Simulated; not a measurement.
# Ba chain started as a strip of triangles: period, moment and channels by functional, part 2 of 3

Aim: how far do the period, the moment and the conductance of the Ba chain started as a strip of triangles depend on the functional, the datasets and spin-orbit coupling, and at what cost?

DFT PBE, plane waves, PAW; relaxation of a chain's period (the session's first sound run).

So far. Step 2 (The relaxed wire, level PBE, cutoff 420 eV): The cell's length comes to 4.358 Å with an absolute moment of 1.50 μB a cell.

## 3. Bands of the perfect wire, level PBE, functional PBE

This step: DFT PBE, plane waves, PAW; channels and complex bands of a perfect chain.

At the relaxed period the Bloch states of the perfect chain are found at each energy: those that move forward count the open channels, and those that decay describe how a disturbance dies away inside the wire itself. An energy step of 0.035 eV is under the 0.039 eV that the program asks for its thermal average at 300 K.

input.yaml reads:

```yaml
crystal:
  lattice:
    - [13.5, 0.0, 0.0]
    - [0.0, 12.0, 0.0]
    - [0.0, 0.0, 4.3580531925]
  atoms:
    - { symbol: Ba, position: [0.366587157, 0.5, 0.0], spin: 0.32 }
    - { symbol: Ba, position: [0.633412843, 0.5, 0.5], spin: 0.32 }
magnetization:
  spin_polarized: true
kpoints:
  mp_grid: { grid: [1, 1, 19] }
  band_path: { path: ["Γ", Z], npoints: 60 }
scf:
  occupations: { method: fermi_dirac, width: 0.05 }
hamiltonian:
  xc: pbe
output:
  transmission:
    e_range: [-2, 2]
    de: 0.035
    kmesh: [1, 1]
    reduced_basis: true
    leads: [[0, 0]]
  dos: { projected: true, e_range: [-6, 4] }
  write_potential: true
  write_density: true
  volumetric_format: npy
  elf: true
```

Run with:

```console
$ dft run input.yaml --threads 4 --pin off --max-ram 16384MiB --backend cpu --events-out ev --progress --plain --runs-dir out
```

Numbers of over 12 decimals in the logs are rounded to 6 here.

The program printed:

```text
[...]
Crystal: 2 atoms, lattice volume = 706.005 Å³
Basis set: ecut = 420 eV, 13799 PW (Γ)
Bands: 15, of which v1, the nominal top of the filled ones, is band 10 counted from 1 (9 counted from 0)
Symmetry: 8 space group operations
[...]
k-points: 10 of 19
[...]
Starting moments: Σ|m| = 0.64 μB on 2 of 2 sites
[...]
SCF iter   1: F=—  HF=-11897.961982 eV  |F-HF|=—  |Δ(HF+E_count)|=         —  Δρ=5.75e-3 (↑5.06e-3 ↓5.75e-3)  dr2=5.17e0  dr2_m=2.74e-2  M=0.092 μB ∫|m|=0.097 μB  β_m=0.30  ethr=3.10e-3  ⟨swp⟩=13.9  Hψ=2845  notcnv=0
[...]
spin=Collinear: Resta preconditioning applied to the charge; magnetization (m = ρ↑ − ρ↓) channel mixes plain (no charge-response kernel on spin).
SCF iter   2: F=—  HF=-11897.226490 eV  |F-HF|=—  |Δ(HF+E_count)|=   7.35e-1  Δρ=3.36e-3 (↑3.03e-3 ↓3.36e-3)  dr2=1.63e0  dr2_m=1.28e-2  M=0.160 μB ∫|m|=0.160 μB  β_m=0.30  ethr=3.10e-3  ⟨swp⟩=3.5  Hψ=692  notcnv=0
[...]
SCF iter  29: F=-11896.969637 eV  HF=-11896.969637 eV  |F-HF|=1.58e-10  |Δ(HF+E_count)|=   1.04e-8  Δρ=7.35e-8 (↑6.27e-8 ↓7.35e-8)  dr2=1.77e-10  dr2_m=1.49e-11  M=1.476 μB ∫|m|=1.490 μB  ethr=5.99e-12  ⟨swp⟩=4.2  Hψ=822  notcnv=0
SCF 1 converged in 29 iterations: F = -11896.969637 eV  dr2 = 1.77e-10
[...]
transmission: 12 of 72 steps passed
transmission: 18 of 72 steps passed
[...]
transmission: 72 of 72 steps passed
WARN: The output density's exchange-correlation potential varies sharply where the density is thin. Do not read a vacuum level from v_tot or v_xc, or from such a field of the output density. On a cell that repeats whose density bears no net charge and no dipole along the vacuum's axis use v_es (v_loc + v_h of the components); under efield.dipole_correction with no amplitude use v_es + v_field, which holds any externa [...]
NSCF: frozen V_eff on 61 k-points
SCF converged after 29 iterations
Magnetization: 1.4759 μB (10.7380 up, 9.2620 down)
Absolute magnetization: 1.4913 μB (∫|ρ↑−ρ↓|, with the PAW one-centre terms)
[...]
Per-site moments (μB) at R_I (Å): [(0.320201, 1.736601), (0.320201, 1.736601)]
Free energy (F): -11896.969637 eV
[...]
Internal energy: -11896.924465 eV  (E = F + TS)
E sigma→0 (E₀):  -11896.947051 eV
Entropy (-TS):   -0.045172 eV (-22.586 meV/atom)
Fermi energy:    -0.709508 eV
[...]
--- Band table (eV; the first three rows and the last of 20) ---
  k-point 0 ↑: bands = [... 6 lower, -15.4113, -15.3363, -2.6745, -1.6722, -0.8399, -0.3068, -0.2918, -0.0780, ... 1 higher]
  k-point 1 ↑: bands = [... 6 lower, -15.4153, -15.3445, -2.6385, -1.6268, -0.8329, -0.3168, -0.2706, -0.0652, ... 1 higher]
  k-point 2 ↑: bands = [... 6 lower, -15.4251, -15.3677, -2.5331, -1.4938, -0.8136, -0.3536, -0.2089, -0.0414, ... 1 higher]
  k-point 9 ↓: bands = [... 6 lower, -15.3730, -15.3573, -0.5265, -0.5219, -0.2794, -0.2563, 0.1723, 0.4260, ... 1 higher]
--- Transmission ---
  basis      : 1421 plane waves across, 6 finite elements along
  points     : 1, standing for a mesh of 1 x 1
  filling    : by the input's occupations and mesh, since the crystals that have channels conduct as metals do. If one of these is a semiconductor, that mesh has misplaced its level
  energies   : 115 from -2.000000 to 1.990000 eV about the Fermi level, 0.035000 eV apart; the leads are filled to 0.000000 eV, and channels, transmission and decay are at -0.005000 eV
  crystal 0  : Ba2, at the sites [0, 0], period 4.3581 Å: whole cells are its period
    offset         : up to 0.0000 Å between an atom of the period and one for which it stands
    filled         : 9.2 meV over the level at which it is neutral
    channels       : 1.000000e0 up, 2.000000e0 down
    conductance    : 7.2238e13 S/m² at 300 K; may be off by some 0.3 % by where its bands' edges are placed, 0.2 % from the distance to neutral
```

Run time: 4.6 min. Hardware: 4 threads of Intel Xeon Platinum 8259CL at 2.50GHz (Skylake/Cascade Lake), shared host; peak memory 1.9 GiB.

Numbers from this step:

```
energy at zero smearing                                   : -11896.9471 eV
total moment                                              : 1.476 μB
absolute moment                                           : 1.491 μB
channels at the energy nearest the Fermi level, spin up   : 1
channels at the energy nearest the Fermi level, spin down : 2
conductance of the lead as this run defines it            : 1.510 G₀
band gap                                                  : 0 eV
```

The open channels of the lead by energy, zero at the Fermi level:

```csv
energy (eV),spin up,spin down
-2.00,0,0
-1.90,1,0
-1.79,1,0
-1.69,1,0
-1.58,1,0
-1.48,1,1
-1.37,1,1
-1.23,1,1
-1.12,1,1
-1.02,1,1
-0.92,2,1
-0.81,2,2
-0.70,2,2
-0.60,2,2
-0.49,2,2
-0.39,2,2
-0.28,2,2
-0.18,2,2
-0.07,1,2
-0.01,1,2
0.07,1,2
0.17,3,2
0.28,3,0
0.38,5,0
0.48,5,2
0.59,5,3
0.69,4,5
0.80,4,5
0.91,5,6
1.01,2,5
1.11,3,5
1.22,3,4
1.36,4,4
1.47,4,5
1.57,2,4
1.68,3,2
1.78,3,2
1.89,3,2
1.99,3,2
```

Spin up; the slowest values at each energy, most degenerate partners merged, listed up to 1.5 1/Å. Im kz of the slowest decaying states against energy, zero at the Fermi level:

```csv
energy (eV),decay 1 (Å⁻¹),decay 2 (Å⁻¹),decay 3 (Å⁻¹),decay 4 (Å⁻¹)
-2.000,0.0743,0.343,0.619,0.676
-1.790,0.309,0.587,0.647,0.698
-1.615,0.277,0.557,0.622,0.668
-1.405,0.230,0.519,0.590,0.631
-1.195,0.169,0.475,0.554,0.593
-0.985,0.0529,0.425,0.515,0.554
-0.810,0.375,0.478,0.519,0.554
-0.600,0.299,0.427,0.475,0.479
-0.390,0.219,0.363,0.380,0.427
-0.215,0.207,0.239,0.289,0.382
-0.005,0.0516,0.153,0.183,0.318
0.205,0.135,0.232,0.283,0.348
0.415,0.0271,0.0926,0.240,0.254
0.590,0.122,0.222,0.305,0.384
0.800,0.113,0.191,0.217,0.294
1.010,0.0343,0.100,0.109,0.180
1.185,0.0616,0.0962,0.173,0.252
1.395,0.133,0.252,0.318,0.318
1.605,0.0817,0.110,0.129,0.229
1.815,0.113,0.168,0.177,0.273
```

Spin down; the slowest values at each energy, most degenerate partners merged, listed up to 1.5 1/Å. Im kz of the slowest decaying states against energy, zero at the Fermi level:

| energy (eV) | decay 1 (Å⁻¹) | decay 2 (Å⁻¹) | decay 3 (Å⁻¹) | decay 4 (Å⁻¹) |
| --- | --- | --- | --- | --- |
| -2.000 | 0.261 | 0.364 | 0.691 | 0.714 |
| -1.790 | 0.203 | 0.333 | 0.663 | 0.688 |
| -1.615 | 0.132 | 0.304 | 0.639 | 0.665 |
| -1.405 | 0.264 | 0.608 | 0.636 | 0.672 |
| -1.195 | 0.214 | 0.575 | 0.605 | 0.634 |
| -0.985 | 0.145 | 0.538 | 0.572 | 0.594 |
| -0.810 | 0.504 | 0.541 | 0.559 | 0.680 |
| -0.600 | 0.458 | 0.501 | 0.515 | 0.635 |
| -0.390 | 0.405 | 0.455 | 0.468 | 0.585 |
| -0.215 | 0.350 | 0.411 | 0.426 | 0.540 |
| -0.005 | 0.261 | 0.347 | 0.370 | 0.478 |
| 0.205 | 0.0629 | 0.259 | 0.305 | 0.404 |
| 0.415 | 0.0701 | 0.0980 | 0.117 | 0.222 |
| 0.590 | 0.0451 | 0.0704 | 0.104 | 0.191 |
| 0.800 | 0.103 | 0.187 | 0.205 | 0.391 |
| 1.010 | 0.0311 | 0.212 | 0.266 | 0.372 |
| 1.185 | 0.0739 | 0.187 | 0.211 | 0.313 |
| 1.395 | 0.0404 | 0.256 | 0.324 | 0.387 |
| 1.605 | 0.0815 | 0.172 | 0.255 | 0.277 |
| 1.815 | 0.111 | 0.148 | 0.231 | 0.257 |

The electronic bands at the labelled points (eV, zero at the Fermi level):

```csv
point,up 10,up 11,up 12,up 13,down 9,down 10,down 11,down 12
Γ,-0.96,-0.13,0.40,0.42,-1.49,-0.81,0.58,0.64
halfway,-0.14,-0.04,0.16,0.50,-0.70,0.02,0.61,0.62
Z,-0.45,0.03,0.03,0.77,0.19,0.19,0.44,0.44
```

Spin density in the ca plane at fractional y = 0.500, with atoms of Ba within 0.2 Å of it.

Values in units of 1e-2 e/Å³, 24 rows by 14 columns, each cell a mean:
```
 0.0  0.0  0.0  0.0  0.0  0.0  0.0  0.0  0.0  0.0  0.0  0.0  0.0  0.0
 0.0  0.0  0.0  0.0  0.0  0.0  0.0  0.0  0.0  0.0  0.0  0.0  0.0  0.0
 0.0  0.0  0.0  0.0  0.0  0.0  0.0  0.0  0.0  0.0  0.0  0.0  0.0  0.0
 0.1  0.1  0.1  0.1  0.1  0.1  0.1  0.1  0.1  0.1  0.1  0.1  0.1  0.1
 0.2  0.2  0.2  0.2  0.2  0.2  0.2  0.2  0.2  0.2  0.2  0.2  0.2  0.2
 0.3  0.3  0.4  0.5  0.6  0.6  0.6  0.6  0.6  0.6  0.6  0.5  0.4  0.3
 0.3  0.3  0.6  1.0  1.5  1.6  1.2  0.9  1.3  1.6  1.3  0.8  0.5  0.3
-0.1  0.0  0.3  0.9  1.9  1.8  0.5 -0.1  1.0  2.1  1.6  0.6  0.1 -0.1
-0.3 -0.3 -0.2  0.0  0.6  0.8  0.5  0.5  0.6  0.8  0.4 -0.1 -0.3 -0.3
 0.5  0.5  0.6  0.9  1.2  1.2  0.6  0.3  0.8  1.3  1.1  0.8  0.6  0.5
 1.6  1.7  1.9  2.1  2.2  1.8  1.0  0.7  1.3  2.1  2.2  2.0  1.8  1.6
 2.1  2.2  2.4  2.5  2.5  2.2  2.0  1.9  2.1  2.4  2.5  2.5  2.3  2.1
 1.6  1.9  2.3  2.4  2.4  2.2  2.1  2.0  2.1  2.3  2.4  2.4  2.1  1.7
 0.2  1.0  1.9  2.0  1.7  1.4  1.3  1.3  1.3  1.5  1.8  2.0  1.6  0.7
 0.5  0.7  0.9  0.6  0.3  0.1  0.1  0.1  0.1  0.2  0.4  0.8  0.9  0.6
 0.2  0.6  1.3  0.8  0.1 -0.2 -0.3 -0.3 -0.3 -0.1  0.3  1.0  1.1  0.4
 0.2  1.3  2.2  1.7  0.8  0.3  0.1  0.0  0.1  0.5  1.1  2.0  2.0  0.8
 0.9  1.1  1.2  1.0  0.7  0.5  0.3  0.3  0.4  0.6  0.8  1.1  1.2  1.0
 0.4  0.4  0.4  0.4  0.4  0.3  0.3  0.3  0.3  0.3  0.4  0.4  0.4  0.4
 0.1  0.1  0.1  0.2  0.1  0.1  0.1  0.1  0.1  0.1  0.1  0.2  0.1  0.1
 0.0  0.0  0.0  0.0  0.0  0.0  0.0  0.0  0.0  0.0  0.0  0.0  0.0  0.0
 0.0  0.0  0.0  0.0  0.0  0.0  0.0  0.0  0.0  0.0  0.0  0.0  0.0  0.0
 0.0  0.0  0.0  0.0  0.0  0.0  0.0  0.0  0.0  0.0  0.0  0.0  0.0  0.0
 0.0  0.0  0.0  0.0  0.0  0.0  0.0  0.0  0.0  0.0  0.0  0.0  0.0  0.0
```
Columns run along c (4.4 Å), rows up along a (13.5 Å). Atoms in or near the plane, at fractional coordinates: Ba at (0.00, 0.37), Ba at (0.50, 0.63).

ELF in the ca plane at fractional y = 0.500, with atoms of Ba within 0.2 Å of it. It is the smooth field of the valence electrons, not physical close to the nuclei.

Ten even steps from '0' (0.00) to '9' (0.85), each cell a mean:
```
00000000000000
00000000000000
32222111122222
66543221223456
87642111112468
97421111111258
75224678753236
53258987997324
32279710399522
42259965798423
54224688763234
33322222222233
33222344432223
99852245323689
25994234226983
14995234226983
99963246324799
55322478631245
01113689752110
11235678764211
22234455543322
11111111111111
00000000000000
00000000000000
```
Columns run along c (4.4 Å), rows up along a (13.5 Å). Atoms in or near the plane, at fractional coordinates: Ba at (0.00, 0.37), Ba at (0.50, 0.63).

Electrostatic potential energy in the ca plane at fractional y = 0.500, with atoms of Ba within 0.2 Å of it. With pseudopotentials it is smooth inside the atoms' cores, unlike the true potential.

Values in eV, 24 rows by 14 columns, each cell a mean:
```
  2   1   1   1   1   1   1   1   1   1   1   1   1   1
  2   2   1   1   1   1   1   1   1   1   1   1   2   2
  2   2   1   1   1   1   1   1   1   1   1   1   1   2
  2   1   1   1   1   1   1   1   1   1   1   1   1   2
  1   1   1   1   1   0   0   0   0   0   1   1   1   1
  1   1   1   0  -1  -2  -2  -3  -2  -2  -1   0   1   1
  1   0  -1  -3  -5 -10 -13 -15 -12  -8  -4  -2   0   1
  0  -1  -3  -8 -19 -32 -38 -39 -37 -27 -14  -6  -2   0
  0  -1  -4 -13 -29 -41 -43 -43 -43 -38 -23  -9  -3  -1
  0   0  -3  -9 -22 -36 -41 -42 -40 -32 -17  -6  -2   0
  1   1  -1  -3  -7 -14 -19 -21 -18 -11  -5  -2   0   1
  0   0   0   0  -1  -2  -3  -3  -2  -2  -1   0   0   0
 -6  -5  -3  -2  -1   0   1   1   1   0  -1  -2  -4  -6
-31 -27 -18  -9  -3  -1   1   1   0  -1  -5 -12 -22 -29
-43 -43 -36 -21  -8  -2   0   0  -1  -4 -11 -27 -40 -43
-43 -43 -37 -21  -8  -2   0   0  -1  -4 -12 -27 -40 -43
-32 -29 -20 -10  -4  -1   0   0   0  -2  -6 -13 -24 -30
 -8  -7  -5  -3  -1   0   1   1   1   0  -2  -3  -5  -7
 -1  -1  -1   0   1   1   1   1   1   1   0   0  -1  -1
  0   0   1   1   1   1   1   1   1   1   1   1   1   0
  1   1   1   1   1   1   2   2   2   1   1   1   1   1
  1   1   1   1   1   1   2   2   2   1   1   1   1   1
  1   1   1   1   1   2   2   2   2   1   1   1   1   1
  1   1   1   1   1   1   1   1   1   1   1   1   1   1
```
Columns run along c (4.4 Å; values clipped at the 3rd and 97th percentile), rows up along a (13.5 Å). Atoms in or near the plane, at fractional coordinates: Ba at (0.00, 0.37), Ba at (0.50, 0.63).

By hand: the program gives 7.2238 × 10^13 S/m² over the cell's cross-section of 162.00 Å² = 1.620 × 10^-18 m², so one cell conducts 1.170 × 10^-4 S. Divided by G0 = 2e²/h = 7.748 × 10^-5 S this is 1.51 G0, a resistance of 8.55 kΩ.

At the computed energy nearest the Fermi level there are 1 spin-up and 2 spin-down channels, and the thermal average gives 1.51 G₀.

## 4. Relaxing the period

This step: DFT PBEsol, plane waves, PAW; relaxation of a chain's period.

The relaxation is repeated under another functional. PBEsol weakens PBE's gradient terms and usually lands between LDA and PBE.

input.yaml, the sections that differ from step 3:

```yaml
crystal:
  lattice:
    - [13.5, 0.0, 0.0]
    - [0.0, 12.0, 0.0]
    - [0.0, 0.0, 4.20755]
  atoms:
    - { symbol: Ba, position: [0.366859259, 0.5, 0.0], spin: 0.5 }
    - { symbol: Ba, position: [0.633140741, 0.5, 0.5], spin: 0.5 }
kpoints:
  mp_grid: { grid: [1, 1, 20] }
hamiltonian:
  xc: pbesol
relax:
  cell: { fix: [a, b, alpha, beta, gamma] }
  max_steps: 60
# magnetization, scf: as in step 3
# output: removed
```

The program printed:

```text
[...]
Crystal: 2 atoms, lattice volume = 681.623 Å³
Basis set: ecut = 420 eV, 13251 PW (Γ), exchange–correlation on 192×162×60 points (8 copies of the dense FFT grid, shifted against one another)
Bands: 15, of which v1, the nominal top of the filled ones, is band 10 counted from 1 (9 counted from 0)
Symmetry: 8 space group operations
[...]
0.000000       0.001426       0.000000
        0.000000       0.000000      -0.010528
  P = ⅓ Tr σ = 0.0040 GPa (0.040 kbar)
--- Relaxed structure (3 steps of the walk, 3 accepted, 1 SCFs on fresh bases) ---
[...]
cell:  # Å, volume = 682.3061 Å³
    - [13.5, 0.0, 0.0]
    - [0.0, 12.0, 0.0]
    - [0.0, 0.0, 4.211766]
  atoms:
    - { symbol: Ba, position: [0.370332, 0.5, 0.0] }
    - { symbol: Ba, position: [0.629668, 0.5, 0.5] }
[key lines of the parts left out:]
SCF converged after 10 iterations
Magnetization: 1.8019 μB (10.9010 up, 9.0990 down)
Free energy (F): -11722.873181 eV
Fermi energy:    -0.725481 eV
```

Elapsed: 29 s, on 4 threads; peak memory 1 GiB.

Step by step:

| step | energy less that of the first step (eV) | largest force component (eV/Å) | pressure (GPa) | volume (Å³) |
| --- | --- | --- | --- | --- |
| 1 | 0.0000 | 0.0781 | -0.02 | 681.62 |
| 2 | -0.0018 | 0.0556 | -0.01 | 681.99 |
| 3 | -0.0035 | 0.0052 | 0.00 | 682.31 |
| 4* | -0.0035 | 0.0052 | 0.00 | 682.31 |

Relaxation steps marked * repeat the geometry before them on a plane-wave basis chosen anew for their cell, so energy and pressure can jump there.

Forces are held to the 8 operations that the run works with; a distortion that breaks them can't arise in this run.

```
cell as run  before  after  change
      c (Å)   4.208  4.212  +0.1 %
```

The atoms that moved most (Å, along periodic axes as changes of fractional coordinates times the final cell, across vacuum about the mean position):

| atom | dx | dy | dz | length |
| --- | --- | --- | --- | --- |
| Ba1 | 0.047 | 0.000 | 0.000 | 0.047 |
| Ba2 | -0.047 | 0.000 | 0.000 | 0.047 |

The relaxed structure:

```xyz
2
Lattice="13.5000 0.0000 0.0000 0.0000 12.0000 0.0000 0.0000 0.0000 4.2118" Properties=species:S:1:pos:R:3
Ba    4.9995    6.0000    0.0000
Ba    8.5005    6.0000    2.1059
```

The cell's length comes to 4.212 Å, -3.4 % against the first run, with an absolute moment of 1.81 μB a cell.

## 5. The perfect wire, level PBEsol, functional PBEsol

This step: DFT PBEsol, plane waves, PAW; channels and complex bands of a perfect chain.

The channels are counted again under PBEsol, at the period that it gave.

input.yaml reads:

```yaml
crystal:
  lattice:
    - [13.5, 0.0, 0.0]
    - [0.0, 12.0, 0.0]
    - [0.0, 0.0, 4.2117661755]
  atoms:
    - { symbol: Ba, position: [0.370331732, 0.5, 0.0], spin: 0.38 }
    - { symbol: Ba, position: [0.629668268, 0.5, 0.5], spin: 0.38 }
magnetization:
  spin_polarized: true
kpoints:
  mp_grid: { grid: [1, 1, 19] }
  band_path: { path: ["Γ", Z], npoints: 60 }
scf:
  occupations: { method: fermi_dirac, width: 0.05 }
hamiltonian:
  xc: pbesol
output:
  transmission:
    e_range: [-2, 2]
    de: 0.035
    kmesh: [1, 1]
    reduced_basis: true
    leads: [[0, 0]]
  dos: { projected: true, e_range: [-6, 4] }
```

The program printed:

```text
[...]
Crystal: 2 atoms, lattice volume = 682.306 Å³
Basis set: ecut = 420 eV, 13279 PW (Γ)
Bands: 15, of which v1, the nominal top of the filled ones, is band 10 counted from 1 (9 counted from 0)
Symmetry: 8 space group operations
[...]
k-points: 10 of 19
[...]
Starting moments: Σ|m| = 0.76 μB on 2 of 2 sites
[...]
--- Transmission ---
  basis      : 1421 plane waves across, 6 finite elements along
  points     : 1, standing for a mesh of 1 x 1
[...]
crystal 0  : Ba2, at the sites [0, 0], period 4.2118 Å: whole cells are its period
[...]
filled         : 21.3 meV over the level at which it is neutral
    channels       : 1.000000e0 up, 2.000000e0 down
[...]
[key lines of the parts left out:]
SCF converged after 25 iterations
Magnetization: 1.7818 μB (10.8909 up, 9.1091 down)
Free energy (F): -11722.873353 eV
Fermi energy:    -0.725964 eV
```

The job ended after 4.7 min (4 threads; peak memory 1.9 GiB).

At the computed energy nearest the Fermi level there are 1 spin-up and 2 spin-down channels, and the thermal average gives 1.57 G₀.

(Part 2 of 3 ends here.)

[Logs are printed without paths, hosts, clocks, repeated set-up lines and the standing remarks that a program may print on its own settings, such as how far it seeks lower states.]

[Hosts, paths, dates, database ids (printed as entryN), source tags and the programs' standing remarks are cut or masked in the printed files.]
